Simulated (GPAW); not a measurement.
**MgBr2 (2H monolayer): G0W0 on several meshes in GPAW**

Wanted: mesh dependence and cost of G0W0 for MgBr2 (2H monolayer).

Main program and level: GPAW 26.7.0; PBE and many-body steps on it, plane waves.

### Step 1. The starting structure

The cell holds 3 atoms: 1 Mg and 2 Br. Cell: a = 3.776 Å, b = 3.776 Å, c = 14.300 Å, α = 90.0°, β = 90.0°, γ = 120.0°. Vacuum lies along c.

As a file:

```cif
data_structure
_symmetry_space_group_name_H-M 'P 1'
_symmetry_Int_Tables_number 1
_cell_length_a 3.7760
_cell_length_b 3.7760
_cell_length_c 14.3000
_cell_angle_alpha 90.000
_cell_angle_beta 90.000
_cell_angle_gamma 120.000
_cell_volume 176.57
loop_
_atom_site_label
_atom_site_type_symbol
_atom_site_fract_x
_atom_site_fract_y
_atom_site_fract_z
_atom_site_occupancy
Mg1 Mg 0.33333 0.66667 0.50000 1
Br2 Br 0.66667 0.33333 0.61695 1
Br3 Br 0.66667 0.33333 0.38305 1
```

The structure was relaxed with PBE. The runs that relaxed it are not among those shown.

### Step 2. Empty states on the mesh, 9×9×1 mesh, 296 bands

This step: GPAW 26.7.0; DFT, PBE, plane waves, PAW.

The sums over transitions need many empty states on a uniform mesh; this step solves for them.

Contents of run.py:

```python
import json
import numpy as np
from gpaw.mpi import world
from gpaw import GPAW

calc = GPAW('gs.gpw').fixed_density(kpts={'size': (9, 9, 1), 'gamma': True},
    parallel={'domain': 1, 'band': 1},
    txt='nscf.txt')
calc.diagonalize_full_hamiltonian(nbands=296)
calc.write('full.gpw', mode='all')
res = {}
kpts = calc.get_ibz_k_points()
res['kpts'] = kpts
res['eigenvalues'] = [calc.get_eigenvalues(kpt=k) for k in range(len(kpts))]
res['n_electrons'] = calc.get_number_of_electrons()

if world.rank == 0:
    with open('result.json', 'w') as f:
        json.dump(res, f, default=lambda x: x.tolist())
```

Launch:

```console
$ mpirun -n 8 gpaw python run.py
```

Numbers of over 12 decimals in the logs are rounded to 6 here.

The log of the run:

```text
Diagonalizing LCAO Hamiltonian
Converting LCAO to pw mode
convergence criteria:
- Maximum integral of absolute [eigenst]ate change: 4e-08 eV^2 / valence electron
maximum number of iterations: 100

SCF iterations
|iter     |     time |      energy | eigst |  dens |
|iter:   1|  |             | +0.86 |       |
|iter:   2|  |             | +0.19 |       |
|iter:   3|  |             | -0.63 |       |
[...]
|iter:  13|  |             | -7.10 |       |
|iter:  14|  |             | -7.38 |       |
|iter:  15|  |             | -7.43c|       |
SCF steps: 15
  __  _  _
 | _ |_)|_||  |
 |__||  | ||/\| - 26.7.0

Input parameters:
  mode=PW(ecut=450.000000),
  convergence={'density': 1e-06, 'bands': -3},
  gpts=array([20, 20, 70]),
  kpts=MonkhorstPack(size=(9, 9, 1), gamma=True),
  maxiter=100,
  nbands=19,
  occupations=Occupations(name='fermi-dirac', width=0.001, fixmagmom=False),
  parallel={'domain': 1, 'band': 1},
  xc=XC(name='PBE')
Matrix size: 3865x3865
# Writing to full.gpw (mode='all')
  [... matrices ...]

timing:  # [seconds]
  Total: 98.823  # ━━━━━━━━━━━━━━━━━━━━━━━━━━━━━━━━━━━━━━━━━━━━━━━━━━━━━━━━━━
```

Wall time 1.7 min (8 MPI ranks of Arm Neoverse V2, shared host); peak memory 8.6 GiB; 14 min of CPU time.

This step gave:

* gap: 3.759 eV
* k of the valence top: 0, 0, 0
* k of the conduction bottom: 0, 0, 0
* least direct gap: 3.759 eV
* k points computed: 12
* lowest point of the top converged band, above the valence top: 80.4178 eV

On this mesh the gap is 3.759 eV.

### Step 3. 9×9×1

G0W0 replaces the xc potential by the self-energy, built once from these orbitals. Only a window of levels is corrected, while the sums run over the empty bands that the input names.

This step: G0W0 on PBE, plane waves, PAW.

Contents of run.py:

```python
import json
import numpy as np
from gpaw.mpi import world
from gpaw.response.g0w0 import G0W0

gw = G0W0('full.gpw',
    filename='gw',
    kpts=[0],
    bands=(10, 14),
    ecut=48,
    nbands=133,
    truncation='2D',
    integrate_gamma='sphere',
    q0_correction=True,
    frequencies={'type': 'nonlinear', 'domega0': 0.15, 'omega2': 15.0},
    eta=0.1,
    nblocksmax=True)
gw.calculate()
res = {mode: {k: v for k, v in r.items() if k != 'sigma_eskwn'}
       for mode, r in gw.all_results.items()}

if world.rank == 0:
    with open('result.json', 'w') as f:
        json.dump(res, f, default=lambda x: x.tolist())
```

Launch:

```console
$ mpirun -n 8 gpaw python run.py
```

The log of the run:

```text
Using integrator: PointIntegrator
NonLinearFrequencyDescriptor(from 0.000 to 124.434 eV, 188 points)
Nonperiodic BCs:  [False False  True]
Using integrator: PointIntegrator
NonLinearFrequencyDescriptor(from 0.000 to 124.434 eV, 188 points)
Nonperiodic BCs:  [False False  True]
Applying analytical 2D correction to W:
    Evaluating Gamma point contribution to W on a 17x17x1 grid
  ___  _ _ _
 |   || | | |
 | | || | | |
 |__ ||_____|
 |___|

BZ k-points: Symmetries present (total): 12

  [... matrices ...]
81 k-points: 9 x 9 x 1 Monkhorst-Pack grid
12 k-points in the irreducible part of the Brillouin zone
       k-points in crystal coordinates                weights
   0:     0.00000000    0.00000000    0.00000000          1/81
   1:     0.11111111    0.00000000    0.00000000          6/81
   2:     0.22222222   -0.11111111    0.00000000          6/81
   3:     0.22222222    0.00000000    0.00000000          6/81
   4:     0.33333333   -0.11111111    0.00000000         12/81
   5:     0.33333333    0.00000000    0.00000000          6/81
   6:     0.33333333    0.33333333    0.00000000          2/81
   7:     0.44444444   -0.22222222    0.00000000          6/81
   8:     0.44444444   -0.11111111    0.00000000         12/81
   9:     0.44444444    0.00000000    0.00000000          6/81
          ...
  11:     0.44444444    0.44444444    0.00000000          6/81

Distributing spins, k-points and bands (1 x 1 x 4) over 1 process
Number of blocks: 8

Quasi particle states:
k-points (IBZ indices): [0]
Band range: (10, 14)
  [... matrices ...]
Computational parameters:
Plane wave cut-off: 48 eV
Number of bands: 133
Coulomb cutoff: 2D
Broadening: 0.1 eV

fxc modes: GW
Kernel: RPA
Using full-frequency real axis integration
Summing all q:

Calculating screened Coulomb potential
2D Coulomb truncation
NonLinearFrequencyDescriptor(from 0.000 to 124.434 eV, 188 points)
Removing empty qpoint cache files...

Calculating chi0 body with:
    Ground state adapter containing:
    Number of spins: 1
    Number of kpoints: 81
    Number of irreducible kpoints: 12
    Number of completely occupied states: 12
    Number of partially occupied states: 12
    Occupied states memory: 5.126953125 M / cpu

    Linear response parametrization:
    q_c: [0.0, 0.0, 0.0]
    Number of frequency points: 188
    Planewave cutoff: 48.0
    Number of bands: 133
    Number of planewaves: 125
    Broadening (eta): 0.1
    comm.size: 8
    kncomm.size: 1
    blockcomm.size: 8

    Memory estimate of potentially large arrays:
        chi0_wGG: 5.602837 M / cpu
Integrating chi0 body.

Symmetries of q_c:
    Direct symmetries (Uq -> q): 12
    Indirect symmetries (TUq -> q): 12
In total 24 allowed symmetries.

  [... matrices ...]
12 groups of equivalent kpoints. 85.185185% reduction.

Integral kind: spectral function
Integrating chi0 head and wings.

Symmetries of q_c:
    Direct symmetries (Uq -> q): 12
    Indirect symmetries (TUq -> q): 12
In total 24 allowed symmetries.

  [... matrices ...]
12 groups of equivalent kpoints. 85.185185% reduction.

Integral kind: spectral function wings

Calculating chi0 body with:
    Ground state adapter containing:
    Number of spins: 1
    Number of kpoints: 81
    Number of irreducible kpoints: 12
    Number of completely occupied states: 12
    Number of partially occupied states: 12
    Occupied states memory: 5.126953125 M / cpu

[... the further q-points ...]

Results:
f:      Occupation numbers
eps:     KS-eigenvalues [eV]
vxc:     KS vxc [eV]
exx:     Exact exchange [eV]
sigma:   Self-energies [eV]
dsigma:  Self-energy derivatives
Z:       Renormalization factors
qp:      QP-energies [eV]

k-point 0 (0): (0.000, 0.000, 0.000)                GW
band       f     eps     vxc     exx   sigma  dsigma       Z      qp
                                                                   GW
  10   1.000  -3.257 -16.607 -20.027   1.851  -0.227   0.815  -4.535
  11   1.000  -3.257 -16.607 -20.027   1.851  -0.227   0.815  -4.535
  12   0.000   0.503 -10.807  -6.963  -2.432  -0.183   0.845   1.696
  13   0.000   2.854  -8.362  -4.617  -2.500  -0.170   0.855   3.919
```

It took 82 s on 8 MPI ranks; peak memory 2.5 GiB; 11 min of CPU time.

This step gave:

```
G0W0 gap on the points computed              : 6.231 eV
least direct G0W0 gap on the computed points : 6.231 eV
Z at the valence top                         : 0.8148
Z at the conduction bottom                   : 0.8451
starting gap on the mesh                     : 3.759 eV
k of the valence top                         : 0, 0, 0
k of the conduction bottom                   : 0, 0, 0
```

The gap on the mesh goes from 3.76 eV to 6.23 eV, a correction of +2.47 eV.

### Step 4. Empty states on the mesh, 6×6×1 mesh, 143 bands

This step: DFT, PBE, plane waves, PAW.

Contents of run.py:

```python
import json
import numpy as np
from gpaw.mpi import world
from gpaw import GPAW

calc = GPAW('gs.gpw').fixed_density(kpts={'size': (6, 6, 1), 'gamma': True},
    nbands=166,
    convergence={'bands': 143},
    txt='nscf.txt')
calc.write('full.gpw', mode='all')
res = {}
kpts = calc.get_ibz_k_points()
res['kpts'] = kpts
res['eigenvalues'] = [calc.get_eigenvalues(kpt=k) for k in range(len(kpts))]
res['n_electrons'] = calc.get_number_of_electrons()

if world.rank == 0:
    with open('result.json', 'w') as f:
        json.dump(res, f, default=lambda x: x.tolist())
```

Launch:

```console
$ mpirun -n 8 gpaw python run.py
```

The log of the run:

```text
Diagonalizing LCAO Hamiltonian
Converting LCAO to pw mode
convergence criteria:
- Maximum integral of absolute [eigenst]ate change: 4e-08 eV^2 / valence electron
maximum number of iterations: 100

SCF iterations
|iter     |     time |      energy | eigst |  dens |
|iter:   1|  |             | +4.21 |       |
|iter:   2|  |             | +2.99 |       |
|iter:   3|  |             | +1.90 |       |
[...]
|iter:  13|  |             | -6.85 |       |
|iter:  14|  |             | -7.29 |       |
|iter:  15|  |             | -7.73c|       |
SCF steps: 15
  __  _  _
 | _ |_)|_||  |
 |__||  | ||/\| - 26.7.0

Input parameters:
  mode=PW(ecut=450.000000),
  convergence={'bands': 143},
  gpts=array([20, 20, 70]),
  kpts=MonkhorstPack(size=(6, 6, 1), gamma=True),
  maxiter=100,
  nbands=166,
  occupations=Occupations(name='fermi-dirac', width=0.001, fixmagmom=False),
  parallel={},
  xc=XC(name='PBE')
# Writing to full.gpw (mode='all')
  [... matrices ...]

timing:  # [seconds]
  Total: 0.069  # ━━━━━━━━━━━━━━━━━━━━━━━━━━━━━━━━━━━━━━━━━━━━━━━━━━━━━━━━━━━
```

Elapsed: 19 s, on 8 MPI ranks; peak memory 1.5 GiB; 2.5 min of CPU time.

This step gave:

| Property | Result |
| --- | --- |
| gap | 3.759 eV |
| k of the valence top | 0, 0, 0 |
| k of the conduction bottom | 0, 0, 0 |
| least direct gap | 3.759 eV |
| k points computed | 7 |
| lowest point of the top converged band, above the valence top | 48.33 eV |

On this mesh the gap is 3.759 eV.

### Step 5. 6×6×1

This step: G0W0 on PBE, plane waves, PAW.

Contents of run.py:

```python
import json
import numpy as np
from gpaw.mpi import world
from gpaw.response.g0w0 import G0W0

gw = G0W0('full.gpw',
    filename='gw',
    kpts=[0],
    bands=(10, 14),
    ecut=48,
    nbands=133,
    truncation='2D',
    integrate_gamma='sphere',
    q0_correction=True,
    frequencies={'type': 'nonlinear', 'domega0': 0.15, 'omega2': 15.0},
    eta=0.1,
    nblocksmax=True)
gw.calculate()
res = {mode: {k: v for k, v in r.items() if k != 'sigma_eskwn'}
       for mode, r in gw.all_results.items()}

if world.rank == 0:
    with open('result.json', 'w') as f:
        json.dump(res, f, default=lambda x: x.tolist())
```

Launch:

```console
$ mpirun -n 8 gpaw python run.py
```

The log of the run:

```text
Using integrator: PointIntegrator
NonLinearFrequencyDescriptor(from 0.000 to 124.434 eV, 188 points)
Nonperiodic BCs:  [False False  True]
Using integrator: PointIntegrator
NonLinearFrequencyDescriptor(from 0.000 to 124.434 eV, 188 points)
Nonperiodic BCs:  [False False  True]
Applying analytical 2D correction to W:
    Evaluating Gamma point contribution to W on a 23x23x1 grid
  ___  _ _ _
 |   || | | |
 | | || | | |
 |__ ||_____|
 |___|

BZ k-points: Symmetries present (total): 12

  [... matrices ...]
36 k-points: 6 x 6 x 1 Monkhorst-Pack grid + [1/12,1/12,0.000000]
7 k-points in the irreducible part of the Brillouin zone
       k-points in crystal coordinates                weights
   0:     0.00000000    0.00000000    0.00000000          1/36
   1:     0.16666667    0.00000000    0.00000000          6/36
   2:     0.33333333   -0.16666667    0.00000000          6/36
   3:     0.33333333    0.00000000    0.00000000          6/36
   4:     0.33333333    0.33333333    0.00000000          2/36
   5:     0.50000000    0.33333333    0.00000000         12/36
   6:     0.50000000    0.50000000    0.00000000          3/36

Distributing spins, k-points and bands (1 x 1 x 4) over 1 process
Number of blocks: 8

Quasi particle states:
k-points (IBZ indices): [0]
Band range: (10, 14)
  [... matrices ...]
Computational parameters:
Plane wave cut-off: 48 eV
Number of bands: 133
Coulomb cutoff: 2D
Broadening: 0.1 eV

fxc modes: GW
Kernel: RPA
Using full-frequency real axis integration
Summing all q:

Calculating screened Coulomb potential
2D Coulomb truncation
NonLinearFrequencyDescriptor(from 0.000 to 124.434 eV, 188 points)
Removing empty qpoint cache files...

Calculating chi0 body with:
    Ground state adapter containing:
    Number of spins: 1
    Number of kpoints: 36
    Number of irreducible kpoints: 7
    Number of completely occupied states: 12
    Number of partially occupied states: 12
    Occupied states memory: 5.126953125 M / cpu

    Linear response parametrization:
    q_c: [1.3877787807814457e-17, 1.3877787807814457e-17, 0.0]
    Number of frequency points: 188
    Planewave cutoff: 48.0
    Number of bands: 133
    Number of planewaves: 125
    Broadening (eta): 0.1
    comm.size: 8
    kncomm.size: 1
    blockcomm.size: 8

    Memory estimate of potentially large arrays:
        chi0_wGG: 5.602837 M / cpu
Integrating chi0 body.

Symmetries of q_c:
    Direct symmetries (Uq -> q): 12
    Indirect symmetries (TUq -> q): 12
In total 24 allowed symmetries.

  [... matrices ...]
7 groups of equivalent kpoints. 80.555556% reduction.

Integral kind: spectral function
Integrating chi0 head and wings.

Symmetries of q_c:
    Direct symmetries (Uq -> q): 12
    Indirect symmetries (TUq -> q): 12
In total 24 allowed symmetries.

  [... matrices ...]
7 groups of equivalent kpoints. 80.555556% reduction.

Integral kind: spectral function wings

Calculating chi0 body with:
    Ground state adapter containing:
    Number of spins: 1
    Number of kpoints: 36
    Number of irreducible kpoints: 7
    Number of completely occupied states: 12
    Number of partially occupied states: 12
[... the further q-points ...]

Results:
f:      Occupation numbers
eps:     KS-eigenvalues [eV]
vxc:     KS vxc [eV]
exx:     Exact exchange [eV]
sigma:   Self-energies [eV]
dsigma:  Self-energy derivatives
Z:       Renormalization factors
qp:      QP-energies [eV]

k-point 0 (0): (0.000, 0.000, 0.000)                GW
band       f     eps     vxc     exx   sigma  dsigma       Z      qp
                                                                   GW
  10   1.000  -3.257 -16.607 -20.031   1.860  -0.224   0.817  -4.535
  11   1.000  -3.257 -16.607 -20.031   1.860  -0.224   0.817  -4.535
  12   0.000   0.503 -10.807  -6.952  -2.451  -0.189   0.841   1.683
  13   0.000   2.854  -8.362  -4.612  -2.532  -0.173   0.853   3.893
```

It took 23 s on 8 MPI ranks; peak memory 2.4 GiB; 3 min of CPU time.

This step gave:

```
G0W0 gap on the points computed              : 6.218 eV
least direct G0W0 gap on the computed points : 6.218 eV
Z at the valence top                         : 0.8170
Z at the conduction bottom                   : 0.8407
starting gap on the mesh                     : 3.759 eV
k of the valence top                         : 0, 0, 0
k of the conduction bottom                   : 0, 0, 0
```

Against G0W0 in GPAW (9×9×1 mesh, 133 bands, screening to 48 eV, full frequency, Hilbert transform), the gap moves by −0.013 eV.

### Step 6. The runs together

Times are wall times on 8 MPI ranks of Arm Neoverse V2, shared host, good to a factor of about two.

| run | mesh | bands | screening cutoff (eV) | DFT gap (eV) | gap on the mesh (eV) | direct (eV) | time |
| --- | --- | --- | --- | --- | --- | --- | --- |
| 9×9×1 | 9×9×1 | 133 | 48 | 3.759 | 6.231 | 6.231 | 82 s |
| 6×6×1 | 6×6×1 | 133 | 48 | 3.759 | 6.218 | 6.218 | 23 s |

### Step 7. Results

| Item | Value |
| --- | --- |
| 9×9×1 | 6.231 eV |
| 6×6×1 | 6.218 eV |
| known limits | not at the basis limit; no spin-orbit coupling |

**Reading.** 6×6×1: −0.013 eV against 9×9×1. Bands and cutoff are finite, so the gap is not at the basis limit. The miss can reach some tenths of an eV and take either sign; the mesh is an error of its own. These stock PAW sets were not made for GW; the filled d or f shell of Br lies in the frozen core, which bears on start and correction. In the G0W0 runs levels were corrected at 1 k point alone, so a gap called «on the mesh» is the least over those, and an edge elsewhere would be missed. The many-body steps are scalar-relativistic: spin-orbit coupling is not in them.

[Paths, hosts, dates, memory and timing lines, banners, echoed tables and standing remarks are left out of the program output.]

[Logs are printed without paths, hosts, clocks, repeated set-up lines and the standing remarks that a program may print on its own settings, such as how far it seeks lower states.]

[Runs of the session that timed out or met a known fault of the program may be left out.]

[Hosts, paths, dates, database ids (printed as entryN), source tags and the programs' standing remarks are cut or masked in the printed files.]
